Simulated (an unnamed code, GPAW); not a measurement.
## Sc/Cu(100): simulated STM images

What would a tunnelling microscope show on Sc/Cu(100)?

Main program and level: GPAW 26.7.0 and the unnamed code; unnamed-code plane waves; slab in vacuum with a dipole correction, relaxation, in the first sound run; inputs show where later runs differ.

This is a report of a sequence of runs, with most program output left out.

## (1) The structure

The cell holds 18 atoms: 16 Cu and 2 Sc. Its edges and angles: a = 5.105 Å, b = 5.105 Å, c = 24.586 Å, α = 90.0°, β = 90.0°, γ = 90.0°. Vacuum lies along c.

## (2) Relaxing the atoms

Forces are removed first; all later runs use this geometry. The lowest 12 atoms are held at bulk positions and keep their forces.

File input.yaml:

```yaml
crystal:
  lattice:
    - [5.1053109602, 0.0, 0.0]
    - [0.0, 5.1053109602, 0.0]
    - [0.0, 0.0, 24.586]
  atoms:
    - { symbol: Cu, position: [0.25, 0.25, 0.3253884324] }
    - { symbol: Cu, position: [0.0, 0.0, 0.3988041975] }
    - { symbol: Cu, position: [0.25, 0.25, 0.4722199626] }
    - { symbol: Cu, position: [0.0, 0.0, 0.5456357276] }
    - { symbol: Cu, position: [0.25, 0.75, 0.3253884324] }
    - { symbol: Cu, position: [0.0, 0.5, 0.3988041975] }
    - { symbol: Cu, position: [0.25, 0.75, 0.4722199626] }
    - { symbol: Cu, position: [0.0, 0.5, 0.5456357276] }
    - { symbol: Cu, position: [0.75, 0.25, 0.3253884324] }
    - { symbol: Cu, position: [0.5, 0.0, 0.3988041975] }
    - { symbol: Cu, position: [0.75, 0.25, 0.4722199626] }
    - { symbol: Cu, position: [0.5, 0.0, 0.5456357276] }
    - { symbol: Cu, position: [0.75, 0.75, 0.3253884324] }
    - { symbol: Cu, position: [0.5, 0.5, 0.3988041975] }
    - { symbol: Cu, position: [0.75, 0.75, 0.4722199626] }
    - { symbol: Cu, position: [0.5, 0.5, 0.5456357276] }
    - { symbol: Sc, position: [0.0, 0.0, 0.6746115676] }
    - { symbol: Sc, position: [0.5, 0.5, 0.6746115676] }
kpoints:
  mp_grid: { grid: [6, 6, 1] }
hamiltonian:
  xc: pbe
scf:
  occupations: { method: fermi_dirac, width: 0.1 }
efield:
  axis: 3
  dipole_correction: true
  ramp_width: 0.05
relax:
  f_tol: 0.02
  max_steps: 60
  constraints: [{ sites: [0, 1, 2, 4, 5, 6, 8, 9, 10, 12, 13, 14] }]
output:
  write_potential: true
  write_density: true
  volumetric_format: npy
```

On the command line:

```sh
dft run input.yaml --threads 4 --pin off --max-ram 8192MiB --backend cpu --events-out ev --progress --plain --runs-dir out
```

Elapsed: 2.7 min, on 4 threads of Intel Xeon 6975P-C (Granite Rapids), shared host; peak memory 3 GiB; 11 min of CPU time.

The steps of the relaxation:

```csv
step,energy less that of the first step (eV),largest force component (eV/Å)
1,0.0000,1.0482
2,-0.4657,1.0984
3,-0.9574,0.9907
4,-1.3507,0.6360
5,-1.6538,0.4198
6,-1.8877,0.2104
7,-1.9350,0.1878
8,-1.9440,0.0205
9,-1.9441,0.0066
```

The run keeps the 16 symmetry operations that it works with, so distortions that break them were not tested.

The atoms that moved most (Å):

```csv
atom,dx,dy,dz,length
Sc18,0.000,0.000,-0.943,0.943
Sc17,0.000,0.000,-0.943,0.943
Cu8,0.000,0.000,0.718,0.718
Cu12,0.000,0.000,0.718,0.718
Cu16,0.000,0.000,-0.169,0.169
Cu4,0.000,0.000,-0.169,0.169
```

This step gave:

```yaml
free_energy: -110269.0772 eV
smearing_term_ts: 0.3088 eV
symmetry_operations: 16
upper_work_function: 3.202 eV
lower_work_function: 4.506 eV
dipole_along_the_normal: 0.1879 e·Å
dipole_field: 0.05307 V/Å
vacuum_level_above: 6.574 eV
vacuum_level_below: 7.879 eV
```

Electrostatic potential energy of an electron (with the applied field's), less the Fermi level, planar mean against z:

```csv
z (Å),"electrostatic potential energy of an electron (with the applied field's), less the Fermi level, planar mean (eV)"
0.0,3.85
0.5,4.38
1.0,4.51
1.5,4.51
2.0,4.51
2.5,4.51
3.0,4.51
3.5,4.51
4.0,4.50
4.5,4.50
5.0,4.49
5.5,4.44
6.0,4.29
6.5,3.72
7.0,1.65
7.5,-7.66
8.0,-14.3
8.5,-7.99
9.0,-2.45
9.5,-12.1
10.0,-13.6
10.5,-4.03
11.0,-5.73
11.5,-14.2
12.0,-10.6
12.5,-2.21
13.0,-5.54
13.5,-8.55
14.0,-7.99
14.5,-5.46
15.0,-4.09
15.5,-8.61
16.0,-6.80
16.5,-1.39
17.0,1.30
17.5,2.41
18.0,2.89
18.5,3.08
19.0,3.15
19.5,3.18
20.0,3.19
20.5,3.20
21.0,3.20
21.5,3.20
22.0,3.20
22.5,3.20
23.0,3.20
23.5,3.20
24.0,3.25
```

The valence density, planar mean oscillates, so the rows of the table below give means over windows of 1.64 Å about each position, cut where the curve ends. Its maxima inside the range that stand out by 2 % of the span (Å: e/Å³): 8.1: 3.99, 9.8: 4.07, 11.6: 4.11, 13.2: 2.14, 14.1: 2.11, 15.6: 0.747. Its minima: 8.9: 0.309, 10.7: 0.315, 12.4: 0.307, 13.7: 1.08, 14.9: 0.287.

Table of valence density, planar mean by z; means over each step:

```csv
z (Å),"valence density, planar mean (e/Å³)"
4.10,1.2e-4
5.74,0.00775
7.38,1.32
9.02,1.42
10.66,1.39
12.30,1.50
13.94,1.46
15.58,0.491
17.22,0.0327
18.86,0.00176
20.50,8.2e-5
```

The relaxation lowered the energy of the cell by 1.94 eV.

## (3) The slab's potential

With the geometry fixed, the planar mean of the potential gives the vacuum level on each side.

This step: GPAW, PAW setups; slab in vacuum (GPAW 26.7.0).

File run.py:

```python
import json
import numpy as np
from ase import Atoms
from ase.dft.stm import STM
from gpaw import GPAW, PW

slab = Atoms(
    ['Cu', 'Cu', 'Cu', 'Cu', 'Cu', 'Cu', 'Cu', 'Cu', 'Cu', 'Cu', 'Cu', 'Cu', 'Cu', 'Cu', 'Cu', 'Cu', 'Sc', 'Sc'],
    positions=[
        [1.27633, 1.27633, 8.00000],
        [0.00000, 0.00000, 9.80500],
        [1.27633, 1.27633, 11.61000],
        [-0.00000, -0.00000, 13.24608],
        [1.27633, 3.82898, 8.00000],
        [0.00000, 2.55266, 9.80500],
        [1.27633, 3.82898, 11.61000],
        [0.00000, 2.55266, 14.13321],
        [3.82898, 1.27633, 8.00000],
        [2.55266, 0.00000, 9.80500],
        [3.82898, 1.27633, 11.61000],
        [2.55266, -0.00000, 14.13321],
        [3.82898, 3.82898, 8.00000],
        [2.55266, 2.55266, 9.80500],
        [3.82898, 3.82898, 11.61000],
        [2.55266, 2.55266, 13.24608],
        [-0.00000, -0.00000, 15.64290],
        [2.55266, 2.55266, 15.64290]],
    cell=[[5.10531, 0.0, 0.0], [0.0, 5.10531, 0.0], [0.0, 0.0, 24.586]],
    pbc=[True, True, False])

slab.calc = GPAW(mode=PW(400), xc='PBE', kpts={'size': (6, 6, 1), 'gamma': True},
                 occupations={'name': 'fermi-dirac', 'width': 0.1}, nbands='140%',
                 convergence={'density': 1e-05}, maxiter=200,
                 poissonsolver={'dipolelayer': 'xy'},
                 symmetry={'tolerance': 1e-3}, txt='slab.txt')
result = {}
energy = slab.get_potential_energy()
fermi = slab.calc.get_fermi_level()
v = slab.calc.get_electrostatic_potential().mean((0, 1)) - fermi
n = slab.calc.get_pseudo_density().mean((0, 1))
L = slab.cell[2, 2]
z = np.arange(len(v)) * L / len(v)
low, high = slab.positions[:, 2].min(), slab.positions[:, 2].max()
below, above = np.interp([low - 5.8, high + 5.8], z, v)
slopes = [np.interp(x, z, np.gradient(v, z)) for x in (low - 5.8, high + 5.8)]
eps = np.array([[slab.calc.get_eigenvalues(k, s) for k in range(len(slab.calc.get_ibz_k_points()))]
                for s in range(slab.calc.get_number_of_spins())]) - fermi
top, bottom = eps[eps < 0].max(), eps[eps > 0].min()
dipole = slab.get_dipole_moment()[2]
print(f'energy {energy:.4f} eV, Fermi level {fermi:.4f} eV, dipole {dipole:.5f} e A')
print(f'potential 5.8 A off the faces, from the Fermi level: lower {below:.4f} eV, upper {above:.4f} eV')
print(f'slope of the potential there: lower {slopes[0]:.5f}, upper {slopes[1]:.5f} eV/A')
print(f'nearest levels on the mesh: {top:.4f} and {bottom:.4f} eV')
print('magnetic moment', round(slab.get_magnetic_moment(), 3))
result.update(energy=energy, fermi=fermi, dipole=dipole, below=below, above=above, slopes=slopes, edges=[top, bottom],
              z=z.tolist(), v=v.tolist(), n=n.tolist(), positions=slab.positions.tolist(),
              forces=slab.get_forces(apply_constraint=False).tolist(), moments=slab.get_magnetic_moments().tolist())

# Images need the states of the whole zone, up to time reversal
slab.calc = slab.calc.fixed_density(symmetry={'point_group': False}, txt='states.txt',
                                    convergence={'bands': 'CBM+1.8'})
stm = STM(slab)
result['stm'] = []
for bias in [-2.0, -1.0, 1.5]:
    height = high + 4.0
    current = stm.get_averaged_current(bias, height)
    x, y, h = stm.scan(bias, current)
    i, f = divmod(height / L * stm.ldos.shape[2], 1)
    I = abs((1 - f) * stm.ldos[:, :, int(i)] + f * stm.ldos[:, :, int(i) + 1])
    print(f'bias {bias} V: mean current at 4.0 A {current:.4e}, corrugation {np.ptp(h):.4f} A')
    result['stm'].append(dict(bias=bias, current=current, h=(h - high).tolist(), I=I.tolist()))
json.dump(result, open('result.json', 'w'))
```

On the command line:

```sh
OMP_NUM_THREADS=1 OPENBLAS_NUM_THREADS=1 python run.py
```

Numbers from this step:

- dipole along the normal: 0.1855 e·Å
- levels nearest the Fermi level on the mesh: -0.01250, 0.01417 eV from the Fermi level
- upper work function: 3.203 eV
- lower work function: 4.492 eV
- corrugation -2: 0.04911 Å
- corrugation -1: 0.06086 Å
- corrugation 1.5: 0.1934 Å

The electrostatic potential energy of an electron (without an applied field's), less the Fermi level, planar mean by z:

```csv
z (Å),"electrostatic potential energy of an electron (without an applied field's), less the Fermi level, planar mean (eV)"
0.0,3.85
0.5,4.49
1.0,4.49
1.5,4.49
2.0,4.49
2.5,4.49
3.0,4.49
3.5,4.49
4.0,4.49
4.5,4.49
5.0,4.47
5.5,4.43
6.0,4.27
6.5,3.71
7.0,1.69
7.5,-5.65
8.0,-15.8
8.5,-5.96
9.0,-1.90
9.5,-11.2
10.0,-13.8
10.5,-2.90
11.0,-4.04
11.5,-15.2
12.0,-8.93
12.5,-1.43
13.0,-5.35
13.5,-7.52
14.0,-7.95
14.5,-4.69
15.0,-3.85
15.5,-9.69
16.0,-7.15
16.5,-1.24
17.0,1.31
17.5,2.42
18.0,2.89
18.5,3.08
19.0,3.15
19.5,3.18
20.0,3.20
20.5,3.20
21.0,3.20
21.5,3.20
22.0,3.20
22.5,3.20
23.0,3.20
23.5,3.20
24.0,3.20
```

The pseudo valence density, planar mean oscillates, so the rows of the table below give means over windows of 1 Å about each position, cut where the curve ends. Its maxima inside the range that stand out by 2 % of the span (Å: e/Å³): 8.0: 2.12, 9.8: 2.11, 11.7: 2.05, 13.3: 1.12, 14.1: 1.17, 15.6: 0.861. Its minima: 8.8: 0.316, 10.7: 0.309, 12.5: 0.282, 13.7: 0.661, 15.0: 0.266.

Pseudo valence density, planar mean against z; means over each step:

z (Å), pseudo valence density, planar mean (e/Å³) and a bar:
```
        4       0.00 
        5       0.00 
        6       0.01 
        7       0.17 ####
        8       1.34 ##############################
        9       0.51 ############
       10       1.27 ############################
       11       0.70 ################
       12       1.04 #######################
       13       0.71 ################
       14       0.87 ###################
       15       0.43 ##########
       16       0.49 ###########
       17       0.04 #
       18       0.01 
       19       0.00 
       20       0.00
```

Tip height over the top atom over a1 and a2. Sample bias -2 V, constant current at the mean current 4.0 Å over the top atom.

Ten even steps from '0' (3.976 Å) to '9' (4.025 Å):
```
000123467889998876432100
000123567888888876532100
111123556788888765532111
222234456677777665443222
333344455566666555444333
445544444554445544444554
666555444333333344455566
777665443222222234456677
888765532111111123556788
888876532100000123567888
998876432100000123467889
998876432100000123467889
998876432100000123467889
888876532100000123567888
888765432111111123556788
777665443222222234456677
666555444333333344455566
445444444454445544444554
333344455566666555444333
222234456677777665443222
111123456788888765532111
000123567888888876532100
000123467889998876432100
000123467889998876432100
```
Columns: a1 from 0 to 0.958; rows upwards: a2 from 0 to 0.958.

Local density of states summed over the bias window over a1 and a2. Sample bias -2 V, constant height 4.0 Å over the top atom.

Ten even steps from '0' (1.13 × 1e-4 arbitrary) to '9' (1.26 × 1e-4 arbitrary):
```
000023457789998775432000
000023457788888775432000
000123456777777765432100
222223456677777665432222
333334445555555554443333
444444444444444444444444
555554443333333334445555
777665432222222223456677
777765432100000123456777
888775432000000023457788
998775432000000023457789
998775432000000023457789
998775432000000023457789
888775432000000023457788
777765432100000123456777
777665432222222223456677
555554443333333334445555
444444444444444444444444
333334445555555554443333
222223456677777665432222
000123456777777765432100
000023457788888775432000
000023457789998775432000
000023457789998775432000
```
Columns: a1 from 0 to 0.958; rows upwards: a2 from 0 to 0.958.

Tip height over the top atom over a1 and a2. Sample bias -1 V, constant current at the mean current 4.0 Å over the top atom.

Ten even steps from '0' (3.969 Å) to '9' (4.030 Å):
```
000123467889998876432100
000124567888988876542100
111234567788888776543211
222334556777777765543322
334444555666666655544443
445555455554445555455554
666655544443334444555666
777765543322222334556777
888776543211111234567788
988876542100000124567888
998876432100000123467889
999876432100000123467899
998876432100000123467889
988876542100000124567888
888776543211111234567788
777765543322222334556777
666655544443334444555666
445555455554445555455554
334444555666666655544443
222334556777777765543322
111234567788888776543211
000124567888988876542100
000123467889998876432100
000123467899999876432100
```
Columns: a1 from 0 to 0.958; rows upwards: a2 from 0 to 0.958.

Local density of states summed over the bias window over a1 and a2. Sample bias -1 V, constant height 4.0 Å over the top atom.

Values in units of 1e-4 arbitrary, 12 rows by 16 columns, each cell a mean:
```
1.0 1.0 1.0 1.0 1.0 1.1 1.1 1.1 1.1 1.1 1.1 1.1 1.0 1.0 1.0 1.0
1.0 1.0 1.0 1.0 1.0 1.1 1.1 1.1 1.1 1.1 1.1 1.1 1.0 1.0 1.0 1.0
1.0 1.0 1.0 1.0 1.0 1.0 1.0 1.0 1.0 1.0 1.0 1.0 1.0 1.0 1.0 1.0
1.1 1.1 1.1 1.0 1.0 1.0 1.0 1.0 1.0 1.0 1.0 1.0 1.0 1.0 1.1 1.1
1.1 1.1 1.1 1.1 1.0 1.0 1.0 1.0 1.0 1.0 1.0 1.0 1.0 1.1 1.1 1.1
1.1 1.1 1.1 1.1 1.0 1.0 1.0 1.0 1.0 1.0 1.0 1.0 1.0 1.1 1.1 1.1
1.1 1.1 1.1 1.1 1.0 1.0 1.0 1.0 1.0 1.0 1.0 1.0 1.0 1.1 1.1 1.1
1.1 1.1 1.1 1.1 1.0 1.0 1.0 1.0 1.0 1.0 1.0 1.0 1.0 1.1 1.1 1.1
1.0 1.0 1.0 1.0 1.0 1.0 1.0 1.0 1.0 1.0 1.0 1.0 1.0 1.0 1.0 1.0
1.0 1.0 1.0 1.0 1.0 1.0 1.1 1.1 1.1 1.1 1.1 1.0 1.0 1.0 1.0 1.0
1.0 1.0 1.0 1.0 1.0 1.1 1.1 1.1 1.1 1.1 1.1 1.1 1.0 1.0 1.0 1.0
1.0 1.0 1.0 1.0 1.0 1.1 1.1 1.1 1.1 1.1 1.1 1.1 1.0 1.0 1.0 1.0
```
Columns: a1 from 0 to 0.958; rows upwards: a2 from 0 to 0.958.

Tip height over the top atom over a1 and a2. Sample bias 1.5 V, constant current at the mean current 4.0 Å over the top atom.

Values in Å, 12 rows by 16 columns, each cell a mean:
```
4.08 4.07 4.05 4.03 3.99 3.96 3.93 3.91 3.90 3.91 3.94 3.97 4.01 4.03 4.06 4.07
4.05 4.05 4.03 4.02 4.00 3.98 3.96 3.94 3.94 3.95 3.97 3.98 4.01 4.02 4.04 4.05
4.01 4.01 4.01 4.01 4.00 4.00 3.99 3.99 3.99 3.99 3.99 4.00 4.00 4.01 4.01 4.01
3.96 3.97 3.98 3.99 4.01 4.02 4.02 4.03 4.03 4.03 4.02 4.01 4.00 3.99 3.97 3.97
3.92 3.93 3.95 3.98 4.01 4.03 4.05 4.06 4.07 4.06 4.04 4.02 4.00 3.97 3.94 3.92
3.89 3.90 3.94 3.97 4.00 4.03 4.07 4.08 4.08 4.08 4.05 4.03 3.99 3.96 3.92 3.90
3.90 3.91 3.94 3.97 4.01 4.03 4.06 4.07 4.08 4.07 4.05 4.02 3.99 3.96 3.93 3.91
3.94 3.95 3.97 3.98 4.01 4.02 4.04 4.05 4.05 4.05 4.03 4.02 4.00 3.98 3.96 3.94
3.99 3.99 3.99 4.00 4.00 4.01 4.01 4.01 4.01 4.01 4.01 4.01 4.00 4.00 3.99 3.99
4.03 4.03 4.02 4.01 4.00 3.99 3.97 3.97 3.96 3.97 3.98 3.99 4.01 4.02 4.02 4.03
4.07 4.06 4.04 4.02 4.00 3.97 3.94 3.92 3.92 3.93 3.95 3.98 4.01 4.03 4.05 4.06
4.08 4.08 4.05 4.03 3.99 3.96 3.92 3.90 3.89 3.90 3.94 3.97 4.00 4.03 4.07 4.08
```
Columns: a1 from 0 to 0.958; rows upwards: a2 from 0 to 0.958.

Local density of states summed over the bias window over a1 and a2. Sample bias 1.5 V, constant height 4.0 Å over the top atom.

Values in units of 1e-4 arbitrary, 12 rows by 16 columns, each cell a mean:
```
6.6 6.6 6.4 6.1 5.8 5.5 5.2 5.0 5.0 5.1 5.3 5.5 5.9 6.2 6.5 6.6
6.4 6.3 6.2 6.0 5.8 5.6 5.4 5.3 5.3 5.3 5.5 5.7 5.9 6.1 6.3 6.3
5.9 5.9 5.9 5.9 5.9 5.8 5.8 5.7 5.7 5.7 5.8 5.8 5.9 5.9 5.9 5.9
5.5 5.5 5.6 5.7 5.9 6.0 6.1 6.2 6.2 6.1 6.1 6.0 5.8 5.7 5.6 5.5
5.1 5.2 5.4 5.6 5.9 6.1 6.4 6.5 6.5 6.5 6.3 6.1 5.8 5.5 5.3 5.2
4.9 5.0 5.2 5.5 5.9 6.2 6.5 6.7 6.7 6.6 6.4 6.1 5.7 5.4 5.1 5.0
5.0 5.1 5.3 5.5 5.9 6.2 6.5 6.6 6.6 6.6 6.4 6.1 5.8 5.5 5.2 5.0
5.3 5.3 5.5 5.7 5.9 6.1 6.3 6.3 6.4 6.3 6.2 6.0 5.8 5.6 5.4 5.3
5.7 5.7 5.8 5.8 5.9 5.9 5.9 5.9 5.9 5.9 5.9 5.9 5.9 5.8 5.8 5.7
6.2 6.1 6.1 6.0 5.8 5.7 5.6 5.5 5.5 5.5 5.6 5.7 5.9 6.0 6.1 6.2
6.5 6.5 6.3 6.1 5.8 5.5 5.3 5.2 5.1 5.2 5.4 5.6 5.9 6.1 6.4 6.5
6.7 6.6 6.4 6.1 5.7 5.4 5.1 5.0 4.9 5.0 5.2 5.5 5.9 6.2 6.5 6.7
```
Columns: a1 from 0 to 0.958; rows upwards: a2 from 0 to 0.958.

Force by atom:

```csv
atom,x (eV/Å),y (eV/Å),z (eV/Å),size
Cu1,0.000,0.000,0.055,0.055
Cu2,0.000,0.000,-0.160,0.160
Cu3,0.000,0.000,0.060,0.060
Cu4,0.000,0.000,0.027,0.027
Cu5,0.000,0.000,0.055,0.055
Cu6,0.000,0.000,-0.168,0.168
Cu7,0.000,0.000,0.060,0.060
Cu8,0.000,0.000,0.032,0.032
Cu9,0.000,0.000,0.055,0.055
Cu10,0.000,0.000,-0.168,0.168
Cu11,0.000,0.000,0.060,0.060
Cu12,0.000,0.000,0.032,0.032
Cu13,0.000,0.000,0.055,0.055
Cu14,0.000,0.000,-0.160,0.160
Cu15,0.000,0.000,0.060,0.060
Cu16,0.000,0.000,0.027,0.027
Sc17,0.000,0.000,0.039,0.039
Sc18,0.000,0.000,0.039,0.039
```

The potential is flat to 0.001 eV/Å where it is read, so the vacuum is wide enough. The geometry is the other program's minimum; here the largest force on a free atom is 0.039 eV/Å.

(Part 1 of 3 ends here.)

[Logs are printed without paths, hosts, clocks, repeated set-up lines and the standing remarks that a program may print on its own settings, such as how far it seeks lower states.]

[Hosts, paths, dates, database ids (printed as entryN), source tags and the programs' standing remarks are cut or masked in the printed files.]
